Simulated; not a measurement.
**CaS (001) on SrIrO3(001): work function and capacitance**

How does CaS (001) on SrIrO3(001) act as a gate dielectric or work-function layer?

Calculated with an electronic-structure code; plane-wave DFT, LDA, built-in PAW, in the first sound run; inputs show where later runs differ.

## (1) Set-up

The cell holds 15 atoms: 3 Sr, 9 O and 3 Ir. Its edges and angles: a = 4.023 Å, b = 4.023 Å, c = 27.731 Å, α = 90.0°, β = 90.0°, γ = 90.0°. Vacuum lies along c.

## (2) The bare metal

The metal alone, strained to the film's lattice, gives the work function from which the change is counted. The dipole correction removes the false field that a one-sided slab makes across the periodic vacuum, so each face gets a flat vacuum level of its own.

Contents of input.yaml:

```yaml
crystal:
  lattice:
    - [4.02343758, 0.0, 0.0]
    - [0.0, 4.02343758, 0.0]
    - [0.0, 0.0, 27.73054054]
  atoms:
    - { symbol: Sr, position: [0.0, 0.0, 0.3245519137] }
    - { symbol: O, position: [0.5, 0.5, 0.3245519137] }
    - { symbol: Ir, position: [0.5, 0.5, 0.3947311482] }
    - { symbol: O, position: [0.0, 0.5, 0.3947311482] }
    - { symbol: O, position: [0.5, 0.0, 0.3947311482] }
    - { symbol: Sr, position: [0.0, 0.0, 0.4649103827] }
    - { symbol: O, position: [0.5, 0.5, 0.4649103827] }
    - { symbol: Ir, position: [0.5, 0.5, 0.5350896173] }
    - { symbol: O, position: [0.0, 0.5, 0.5350896173] }
    - { symbol: O, position: [0.5, 0.0, 0.5350896173] }
    - { symbol: Sr, position: [0.0, 0.0, 0.6052688518] }
    - { symbol: O, position: [0.5, 0.5, 0.6052688518] }
    - { symbol: Ir, position: [0.5, 0.5, 0.6754480863] }
    - { symbol: O, position: [0.0, 0.5, 0.6754480863] }
    - { symbol: O, position: [0.5, 0.0, 0.6754480863] }
kpoints:
  mp_grid: { grid: [8, 8, 1] }
hamiltonian:
  xc: lda
scf:
  occupations: { method: fermi_dirac, width: 0.1 }
  convergence: { dr2_threshold: 1.0e-09 }
efield:
  axis: 3
  dipole_correction: true
  ramp_position: 0.97
  ramp_width: 0.06
relax:
  f_tol: 0.01
  max_steps: 90
  constraints: [{ sites: [0, 1, 2, 3, 4] }]
output:
  write_potential: true
  write_density: true
  volumetric_format: npy
```

On the command line:

```console
$ dft run input.yaml --threads 4 --pin off --max-ram 12288MiB --backend cpu --events-out ev --progress --plain --runs-dir out
```

Numbers of over 12 decimals in the logs are rounded to 6 here.

The log of the run:

```text
Engine: dft, aarch64-unknown-linux-gnu
Pseudopotentials: kind: paw
Pseudopotential: Sr, paw, valence charge 10, recommended cutoff 420 eV (normal), Sr.paw
Pseudopotential: O, paw, valence charge 6, recommended cutoff 420 eV (normal), O.paw
Pseudopotential: Ir, paw, valence charge 17, recommended cutoff 420 eV (normal), Ir.paw
Functional definition: SPW92
  exchange = slater_x
  correlation = pw_c
Crystal: 15 atoms, lattice volume = 448.903 Å³
Basis set: ecut = 420 eV, 8797 PW (Γ)
Bands: 83, of which v1, the nominal top of the filled ones, is band 68 counted from 1 (67 counted from 0)
Symmetry: 8 space group operations
Space group: P4mm (ITA 99), of the structure as read, at distance tolerance 7.7e-5 Å
k-points: 15 of 64
Non-local potential: Sr, projectors of the file, l = 0: 3, l = 1: 2, l = 2: 2
Non-local potential: O, projectors of the file, l = 0: 2, l = 1: 2, l = 2: 1
Non-local potential: Ir, projectors of the file, l = 0: 3, l = 1: 2, l = 2: 2, l = 3: 1
PAW form: soft (Blöchl's): semilocal exchange-correlation on the pseudo side does not see the compensation charge
PAW frozen core: Sr, regenerated for the run's functional, and the local potential with it (the file was generated under x = pbe(κ = 0.804, μ = 0.219515), c = pbe(β = 0.066725))
PAW frozen core: O, regenerated for the run's functional, and the local potential with it (the file was generated under x = pbe(κ = 0.804, μ = 0.219515), c = pbe(β = 0.066725))
PAW frozen core: Ir, regenerated for the run's functional, and the local potential with it (the file was generated under x = pbe(κ = 0.804, μ = 0.219515), c = pbe(β = 0.066725))
PAW one-centre angular grid: Sr, 110 points (default); XC on 64 Gauss nodes
PAW one-centre angular grid: O, 110 points (default); XC on 64 Gauss nodes
PAW one-centre angular grid: Ir, 590 points (default); XC on 64 Gauss nodes
Initial density: superposition of atomic densities (neutral atoms: chi_scale 0, normalization atom), corrected by the library's trained network
Initial wavefunctions: pseudopotential atomic-orbital guess
Functional: x = slater, c = lda
SCF iter   1: F=—  HF=-50318.760830 eV  |F-HF|=—  |Δ(HF+E_count)|=         —  Δρ=1.74e-2  dr2=4.87e0  ethr=1.77e-3  p=-0.281 e·Å  D=-1.13e-1 V/Å  ΔV_dip=3.14 eV  dr2_dipole=2.04e-1  V_vac-E_F(+/−)=5.27/2.14 eV  ⟨swp⟩=10.1  Hψ=6784  notcnv=0  defer=41
efield: sawtooth ramp at fractional position 0.9700 (set: `efield.ramp_position`, or a place that a band, a saddle search or an elastic batch's reference lends), width 0.0600; the density the first Hamiltonian is built on has a dipole p = -0.281 e·Å; the dipole correction subtracts the counter field D = -1.13e-1 V/Å, which shifts the + side's vacuum level by +3.14 eV against the − side's; the planar-averaged density in the ramp window peaks in size at 1.6e-5 e/Å³
preconditioner: auto → LDOS  [metal: Δε(μ)=0.012 eV  Ē_g=11.792 eV  σ=0.100 eV  W_gap=0.03  n_scr=90 (ndim 8)  ℏωp=18.0 eV  f_vac=0.542  D(μ)=14.74/eV (n_scr^D=124)  β→1.0]
SCF iter   2: F=—  HF=-50318.564239 eV  |F-HF|=—  |Δ(HF+E_count)|=   1.97e-1  Δρ=6.41e-3  dr2=2.85e-1  ethr=1.77e-3  p=-0.326 e·Å  D=-1.32e-1 V/Å  ΔV_dip=3.65 eV  dr2_dipole=8.99e-2  V_vac-E_F(+/−)=5.57/1.92 eV  ⟨swp⟩=2.9  Hψ=2045  notcnv=0  defer=65
SCF iter   3: F=—  HF=-50318.559514 eV  |F-HF|=—  |Δ(HF+E_count)|=   4.72e-3  Δρ=5.86e-3  dr2=2.11e-1  ethr=2.11e-4  p=-0.330 e·Å  D=-1.33e-1 V/Å  ΔV_dip=3.69 eV  dr2_dipole=9.84e-4  V_vac-E_F(+/−)=5.52/1.82 eV  ⟨swp⟩=2.0  Hψ=2201  notcnv=0  defer=67
SCF iter   4: F=—  HF=-50318.539993 eV  |F-HF|=—  |Δ(HF+E_count)|=   1.95e-2  Δρ=2.32e-3  dr2=4.17e-2  ethr=1.56e-4  p=-0.339 e·Å  D=-1.36e-1 V/Å  ΔV_dip=3.78 eV  dr2_dipole=7.56e-3  V_vac-E_F(+/−)=5.59/1.80 eV  ⟨swp⟩=1.9  Hψ=1275  notcnv=0  defer=66
SCF iter   5: F=—  HF=-50318.536764 eV  |F-HF|=—  |Δ(HF+E_count)|=   3.23e-3  Δρ=1.30e-3  dr2=1.38e-2  ethr=3.09e-5  p=-0.339 e·Å  D=-1.37e-1 V/Å  ΔV_dip=3.79 eV  dr2_dipole=5.52e-4  V_vac-E_F(+/−)=5.57/1.78 eV  ⟨swp⟩=1.9  Hψ=1464  notcnv=0  defer=66
SCF iter   6: F=—  HF=-50318.534805 eV  |F-HF|=—  |Δ(HF+E_count)|=   1.96e-3  Δρ=6.43e-4  dr2=2.57e-3  ethr=1.02e-5  p=-0.340 e·Å  D=-1.37e-1 V/Å  ΔV_dip=3.80 eV  dr2_dipole=4.44e-6  V_vac-E_F(+/−)=5.57/1.78 eV  ⟨swp⟩=2.0  Hψ=1725  notcnv=0  defer=66
SCF iter   7: F=—  HF=-50318.534444 eV  |F-HF|=—  |Δ(HF+E_count)|=   3.60e-4  Δρ=2.94e-4  dr2=6.64e-4  ethr=1.90e-6  p=-0.338 e·Å  D=-1.36e-1 V/Å  ΔV_dip=3.78 eV  dr2_dipole=8.75e-5  V_vac-E_F(+/−)=5.56/1.79 eV  ⟨swp⟩=2.0  Hψ=1602  notcnv=0  defer=66
SCF iter   8: F=—  HF=-50318.534419 eV  |F-HF|=—  |Δ(HF+E_count)|=   2.50e-5  Δρ=1.37e-4  dr2=1.47e-4  ethr=4.92e-7  p=-0.335 e·Å  D=-1.35e-1 V/Å  ΔV_dip=3.75 eV  dr2_dipole=1.12e-5  V_vac-E_F(+/−)=5.55/1.80 eV  ⟨swp⟩=2.1  Hψ=1605  notcnv=0  defer=66
SCF iter   9: F=—  HF=-50318.534410 eV  |F-HF|=—  |Δ(HF+E_count)|=   9.30e-6  Δρ=6.14e-5  dr2=2.00e-5  ethr=1.09e-7  p=-0.335 e·Å  D=-1.35e-1 V/Å  ΔV_dip=3.74 eV  dr2_dipole=2.97e-7  V_vac-E_F(+/−)=5.55/1.81 eV  ⟨swp⟩=2.1  Hψ=1802  notcnv=0  defer=66
SCF iter  10: F=—  HF=-50318.534431 eV  |F-HF|=—  |Δ(HF+E_count)|=   2.11e-5  Δρ=3.06e-5  dr2=5.95e-6  ethr=1.48e-8  p=-0.335 e·Å  D=-1.35e-1 V/Å  ΔV_dip=3.74 eV  dr2_dipole=2.29e-7  V_vac-E_F(+/−)=5.55/1.81 eV  ⟨swp⟩=2.1  Hψ=1844  notcnv=0  defer=66
SCF iter  11: F=—  HF=-50318.535245 eV  |F-HF|=—  |Δ(HF+E_count)|=   8.14e-4  Δρ=1.31e-5  dr2=1.25e-6  ethr=4.41e-9  p=-0.335 e·Å  D=-1.35e-1 V/Å  ΔV_dip=3.75 eV  dr2_dipole=1.35e-7  V_vac-E_F(+/−)=5.55/1.81 eV  ⟨swp⟩=2.0  Hψ=1496  notcnv=0  defer=66
SCF iter  12: F=—  HF=-50318.535245 eV  |F-HF|=—  |Δ(HF+E_count)|=   4.90e-7  Δρ=6.54e-6  dr2=3.95e-7  ethr=9.26e-10  p=-0.335 e·Å  D=-1.35e-1 V/Å  ΔV_dip=3.75 eV  dr2_dipole=4.97e-8  V_vac-E_F(+/−)=5.55/1.81 eV  ⟨swp⟩=2.1  Hψ=1779  notcnv=0  defer=66
SCF iter  13: F=—  HF=-50318.535245 eV  |F-HF|=—  |Δ(HF+E_count)|=   4.99e-8  Δρ=2.36e-6  dr2=6.19e-8  ethr=2.93e-10  p=-0.335 e·Å  D=-1.35e-1 V/Å  ΔV_dip=3.75 eV  dr2_dipole=1.97e-10  V_vac-E_F(+/−)=5.55/1.81 eV  ⟨swp⟩=1.9  Hψ=1471  notcnv=0  defer=66
SCF iter  14: F=—  HF=-50318.535245 eV  |F-HF|=—  |Δ(HF+E_count)|=   1.64e-8  Δρ=1.53e-6  dr2=1.87e-8  ethr=4.59e-11  p=-0.335 e·Å  D=-1.35e-1 V/Å  ΔV_dip=3.75 eV  dr2_dipole=3.01e-9  V_vac-E_F(+/−)=5.55/1.81 eV  ⟨swp⟩=2.0  Hψ=1747  notcnv=0  defer=66
SCF iter  15: F=—  HF=-50318.535245 eV  |F-HF|=—  |Δ(HF+E_count)|=   1.91e-9  Δρ=6.12e-7  dr2=3.56e-9  ethr=1.38e-11  p=-0.335 e·Å  D=-1.35e-1 V/Å  ΔV_dip=3.75 eV  dr2_dipole=2.10e-10  V_vac-E_F(+/−)=5.55/1.81 eV  ⟨swp⟩=1.9  Hψ=1623  notcnv=0  defer=66
[...]
efield: sawtooth ramp at fractional position 0.9700 (set: `efield.ramp_position`, or a place that a band, a saddle search or an elastic batch's reference lends), width 0.0600; the density the first Hamiltonian is built on has a dipole p = -0.408 e·Å; the dipole correction subtracts the counter field D = -1.65e-1 V/Å, which shifts the + side's vacuum level by +4.56 eV against the − side's; the planar-averaged density in the ramp window peaks in size at 4.5e-6 e/Å³
preconditioner: auto → LDOS  [metal: Δε(μ)=0.026 eV  Ē_g=11.618 eV  σ=0.100 eV  W_gap=0.07  n_scr=90 (ndim 8)  ℏωp=18.0 eV  f_vac=0.526  D(μ)=15.42/eV (n_scr^D=134)  β→1.0]
SCF iter   2: F=—  HF=-50318.687116 eV  |F-HF|=—  |Δ(HF+E_count)|=   4.36e-5  Δρ=8.82e-5  dr2=4.65e-5  ethr=1.38e-6  p=-0.408 e·Å  D=-1.65e-1 V/Å  ΔV_dip=4.56 eV  dr2_dipole=6.06e-6  V_vac-E_F(+/−)=6.27/1.70 eV  ⟨swp⟩=1.4  Hψ=1458  notcnv=0  defer=64
SCF iter   3: F=—  HF=-50318.687131 eV  |F-HF|=—  |Δ(HF+E_count)|=   1.52e-5  Δρ=5.09e-5  dr2=2.16e-5  ethr=3.45e-8  p=-0.409 e·Å  D=-1.65e-1 V/Å  ΔV_dip=4.57 eV  dr2_dipole=1.16e-8  V_vac-E_F(+/−)=6.27/1.70 eV  ⟨swp⟩=3.0  Hψ=2508  notcnv=0  defer=64
SCF iter   4: F=—  HF=-50318.687127 eV  |F-HF|=—  |Δ(HF+E_count)|=   4.11e-6  Δρ=1.56e-5  dr2=2.21e-6  ethr=1.60e-8  p=-0.408 e·Å  D=-1.65e-1 V/Å  ΔV_dip=4.56 eV  dr2_dipole=1.29e-7  V_vac-E_F(+/−)=6.27/1.70 eV  ⟨swp⟩=2.0  Hψ=2071  notcnv=0  defer=64
SCF iter   5: F=—  HF=-50318.687928 eV  |F-HF|=—  |Δ(HF+E_count)|=   8.01e-4  Δρ=8.48e-6  dr2=5.07e-7  ethr=1.63e-9  p=-0.408 e·Å  D=-1.65e-1 V/Å  ΔV_dip=4.56 eV  dr2_dipole=5.97e-9  V_vac-E_F(+/−)=6.27/1.70 eV  ⟨swp⟩=2.0  Hψ=1577  notcnv=0  defer=64
SCF iter   6: F=—  HF=-50318.687928 eV  |F-HF|=—  |Δ(HF+E_count)|=   1.89e-7  Δρ=4.44e-6  dr2=1.33e-7  ethr=3.76e-10  p=-0.408 e·Å  D=-1.65e-1 V/Å  ΔV_dip=4.56 eV  dr2_dipole=2.13e-9  V_vac-E_F(+/−)=6.27/1.70 eV  ⟨swp⟩=2.0  Hψ=1592  notcnv=0  defer=64
SCF iter   7: F=—  HF=-50318.687928 eV  |F-HF|=—  |Δ(HF+E_count)|=   5.11e-8  Δρ=1.89e-6  dr2=2.06e-8  ethr=9.87e-11  p=-0.408 e·Å  D=-1.65e-1 V/Å  ΔV_dip=4.56 eV  dr2_dipole=3.81e-10  V_vac-E_F(+/−)=6.27/1.70 eV  ⟨swp⟩=2.0  Hψ=1828  notcnv=0  defer=64
SCF iter   8: F=—  HF=-50318.687928 eV  |F-HF|=—  |Δ(HF+E_count)|=   7.31e-9  Δρ=9.97e-7  dr2=6.25e-9  ethr=1.53e-11  p=-0.408 e·Å  D=-1.65e-1 V/Å  ΔV_dip=4.56 eV  dr2_dipole=5.31e-12  V_vac-E_F(+/−)=6.27/1.70 eV  ⟨swp⟩=2.0  Hψ=1728  notcnv=0  defer=64
SCF iter   9: F=—  HF=-50318.687928 eV  |F-HF|=—  |Δ(HF+E_count)|=   1.89e-9  Δρ=5.44e-7  dr2=2.24e-9  ethr=4.63e-12  p=-0.408 e·Å  D=-1.65e-1 V/Å  ΔV_dip=4.56 eV  dr2_dipole=9.94e-12  V_vac-E_F(+/−)=6.27/1.70 eV  ⟨swp⟩=2.0  Hψ=1522  notcnv=0  defer=64
SCF iter  10: F=-50318.687928 eV  HF=-50318.687928 eV  |F-HF|=6.18e-10  |Δ(HF+E_count)|=  4.37e-10  Δρ=2.21e-7  dr2=6.93e-10  ethr=1.00e-12  p=-0.408 e·Å  D=-1.65e-1 V/Å  ΔV_dip=4.56 eV  dr2_dipole=3.70e-11  V_vac-E_F(+/−)=6.27/1.70 eV  ⟨swp⟩=8.8  Hψ=7728  notcnv=0
SCF 18 converged in 10 iterations: F = -50318.687928 eV  dr2 = 6.93e-10
relax step  18: F+E_penalty+E_count = -50318.68792786 eV  Δ(F+E_penalty+E_count) = -3.480e-5 eV  max|allowed force component| = 4.529e-3 eV/Å  Δτ_max = 0.0030 Å  (10 SCF iters, accepted)
NSCF: frozen V_eff on 15 k-points
the band table was solved once a step of the walk had ended and its energy, with any forces and stress, was formed, with the checks that follow a solve (7074 applications of the Hamiltonian). They found nothing against the state; the energy, forces and stress were not computed again (output.eigenvalues in the input reference)
WARN: The output density's exchange-correlation potential varies sharply where the density is thin. Do not read a vacuum level from v_tot or v_xc, or from such a field of the output density. On a cell that repeats whose density bears no net charge and no dipole along the vacuum's axis use v_es (v_loc + v_h of the components); under efield.dipole_correction with no amplitude use v_es + v_field, which holds any externa [...]
SCF converged after 10 iterations
Free energy (F): -50318.687928 eV
Harris-Foulkes:  -50318.687928 eV  (|F-HF|=6.18e-10)
Internal energy: -50318.208218 eV  (E = F + TS)
E sigma→0 (E₀):  -50318.448073 eV
Entropy (-TS):   -0.479710 eV (-31.981 meV/atom)
Fermi energy:    2.979475 eV
Dipole field:    D = -0.164583 V/Å  (p = -0.408297 e·Å, saw-weighted, corrected)
Work function:   Φ+ = 6.2666 eV   Φ− = 1.7025 eV
Levels:          The Fermi level and band energies are counted from a zero that moves with the ramp; work functions are not
--- Per-component energies (eV) ---
  E_band       = -2169.843356
  E_kinetic    = 4147.623778
  E_local      = -161225.277872  (includes V_loc(G=0)·N_el)
  E_nonlocal   = 1307.580074
  E_hartree    = 78484.239842
  E_xc         = -1953.296812
  E_vxc        = -2206.981412  (∫ρ·V_xc dr)
  E_paw        = -35970.881485  (= ΣΔE_a)
  E_vpaw       = -1169.976306  (= ΣTr[D̂ρ^β])
  E_aug_tail   = 0.022419  (compensation charges beyond the density's cutoff)
  E_efield     = 0.033599  (sawtooth field / dipole correction)
  E_vefield    = 8.690693  (∫n·V_field dr)
  E_ewald      = 64888.758733
  E_core_change = 2.989506  (= ΣΔE_core)
  E_smearing   = -0.479710  (= −TS)
  E_closure    = 0.000000  (closes the sum)
  Σ components = -50318.687928   (vs F -50318.687928, Δ=0.00e0)
--- Forces (eV/Å), atoms counted from 1 ---
  atom   1  Sr     0.00000000    -0.00000000     2.16217222
  atom   2  O     -0.00000000     0.00000000    -1.06453978
  atom   3  Ir     0.00000000    -0.00000000     0.04904949
  atom   4  O     -0.00000000    -0.00000000    -0.57500219
  atom   5  O     -0.00000000     0.00000000    -0.57500219
  atom   6  Sr    -0.00000000     0.00000000    -0.00176390
  atom   7  O      0.00000000    -0.00000000     0.00368425
  atom   8  Ir     0.00000000     0.00000000     0.00452936
  atom   9  O     -0.00000000     0.00000000    -0.00122080
  atom  10  O      0.00000000     0.00000000    -0.00122080
  atom  11  Sr    -0.00000000     0.00000000    -0.00000093
  atom  12  O     -0.00000000    -0.00000000    -0.00120254
  atom  13  Ir    -0.00000000     0.00000000    -0.00028094
  atom  14  O     -0.00000000    -0.00000000     0.00021080
  atom  15  O      0.00000000     0.00000000     0.00021080
  max |Σ_I F_I| component: 3.77e-4 eV/Å
--- Band table (eV; the first three rows and the last of 15) ---
  k-point 0: bands = [... 64 lower, 1.2382, 1.9989, 1.9989, 2.1995, 2.4490, 2.6839, 3.0014, 3.0014, ... 11 higher]
  k-point 1: bands = [... 64 lower, 1.4568, 1.8806, 1.9835, 2.2530, 2.8518, 2.9778, 2.9862, 3.2888, ... 11 higher]
  k-point 2: bands = [... 64 lower, 2.0519, 2.0665, 2.2353, 2.3614, 2.8549, 2.9530, 3.3300, 3.6377, ... 11 higher]
  k-point 14: bands = [... 64 lower, 3.3621, 3.3621, 3.4512, 3.4764, 3.4764, 3.7299, 6.1346, 6.1346, ... 11 higher]
--- Relaxed structure (18 steps of the walk, 18 accepted, 0 SCFs on fresh bases) ---
  F+E_penalty+E_count = -50318.68792786 eV   max|allowed force component| = 4.529e-3 eV/Å
  atoms:
    - { symbol: Sr, position: [0.0, 0.0, 0.324552] }
    - { symbol: O, position: [0.5, 0.5, 0.324552] }
    - { symbol: Ir, position: [0.5, 0.5, 0.394731] }
    - { symbol: O, position: [0.0, 0.5, 0.394731] }
    - { symbol: O, position: [0.5, 0.0, 0.394731] }
    - { symbol: Sr, position: [3.854029178118281e-18, 0, 0.467788] }
    - { symbol: O, position: [0.5, 0.5, 0.463514] }
    - { symbol: Ir, position: [0.5, 0.5, 0.533878] }
    - { symbol: O, position: [-1.0519067955308974e-17, 0.5, 0.527234] }
    - { symbol: O, position: [0.5, 0.0, 0.527234] }
    - { symbol: Sr, position: [2.980966519943572e-17, 0.0, 0.627530] }
    - { symbol: O, position: [0.5, 0.5, 0.600690] }
    - { symbol: Ir, position: [0.5, 0.5, 0.691866] }
    - { symbol: O, position: [1.5755147605751862e-17, 0.5, 0.687214] }
    - { symbol: O, position: [0.5, 0, 0.687214] }
```

Run time: 6.2 min. Hardware: 4 threads of Arm Neoverse V1, shared host; peak memory 1.2 GiB; 24 min of CPU time.

This run has no spin polarisation although its electron count is odd.

The steps of the relaxation:

```
step  energy less that of the first step (eV)  largest force component (eV/Å)
   1                                   0.0000                          0.7060
   2                                  -0.0564                          0.3562
   3                                  -0.0701                          0.2706
   4                                  -0.0859                          0.0848
   5                                  -0.0929                          0.1176
   6                                  -0.0956                          0.1347
   7                                  -0.0975                          0.0304
   8                                  -0.0979                          0.0360
   9                                  -0.0981                          0.0160
  10                                  -0.0983                          0.0323
  11                                  -0.0993                          0.0548
  12                                  -0.1265                          0.2618
  13                                  -0.1372                          0.3347
  14                                  -0.1466                          0.3362
  15                                  -0.1472                          0.3512
  16                                  -0.1521                          0.0598
  17                                  -0.1526                          0.0294
  18                                  -0.1527                          0.0045
```

The run keeps the 8 symmetry operations that it works with, so distortions that break them were not tested.

The atoms that moved most (Å):

```
atom     dx     dy      dz  length
Sr11  0.000  0.000   0.617   0.617
Ir13  0.000  0.000   0.455   0.455
 O15  0.000  0.000   0.326   0.326
 O14  0.000  0.000   0.326   0.326
 O10  0.000  0.000  -0.218   0.218
  O9  0.000  0.000  -0.218   0.218
 O12  0.000  0.000  -0.127   0.127
 Sr6  0.000  0.000   0.080   0.080
```

Numbers from this step:

```yaml
energy_at_zero_smearing: -50318.4481 eV
work_function_upper_face: 6.267 eV
work_function_lower_face: 1.703 eV
dipole_along_the_normal: -0.4083 e·Å
step_between_the_vacuum_levels: 4.564 eV
```

Running mean over 3.892 and then 2.845 Å of the planar mean; the ramp of the sawtooth is left out. Table of electron's electrostatic potential energy less the Fermi level by z:

z (Å), electron's electrostatic potential energy less the Fermi level (eV) and a bar from the least value:
```
        4       1.69 ####################
        5       1.62 ####################
        6       0.85 ###################
        7      -0.88 ###############
        8      -3.34 ##########
        9      -5.78 #####
       10      -7.30 #
       11      -7.93 
       12      -7.99 
       13      -7.92 
       14      -7.30 #
       15      -6.74 ###
       16      -6.13 ####
       17      -6.47 ###
       18      -6.03 ####
       19      -4.49 #######
       20      -1.26 ##############
       21       2.39 ######################
       22       4.93 ###########################
       23       6.14 ##############################
       24       6.26 ##############################
```

The relaxation took 18 steps and lowered the energy by 0.15 eV; the largest force on the free atoms ends at 0.0045 eV/Å.

The work function of the upper face is 6.27 eV.

(Part 1 of 6 ends here.)

[Logs are printed without paths, hosts, clocks, repeated set-up lines and the standing remarks that a program may print on its own settings, such as how far it seeks lower states.]

[Hosts, paths, dates, database ids (printed as entryN), source tags and the programs' standing remarks are cut or masked in the printed files.]

[Maps of the electrostatic potential energy from the program leave out the sawtooth potential of an applied field or a dipole correction, so their vacuum need not be flat; planar profiles and work functions include it.]
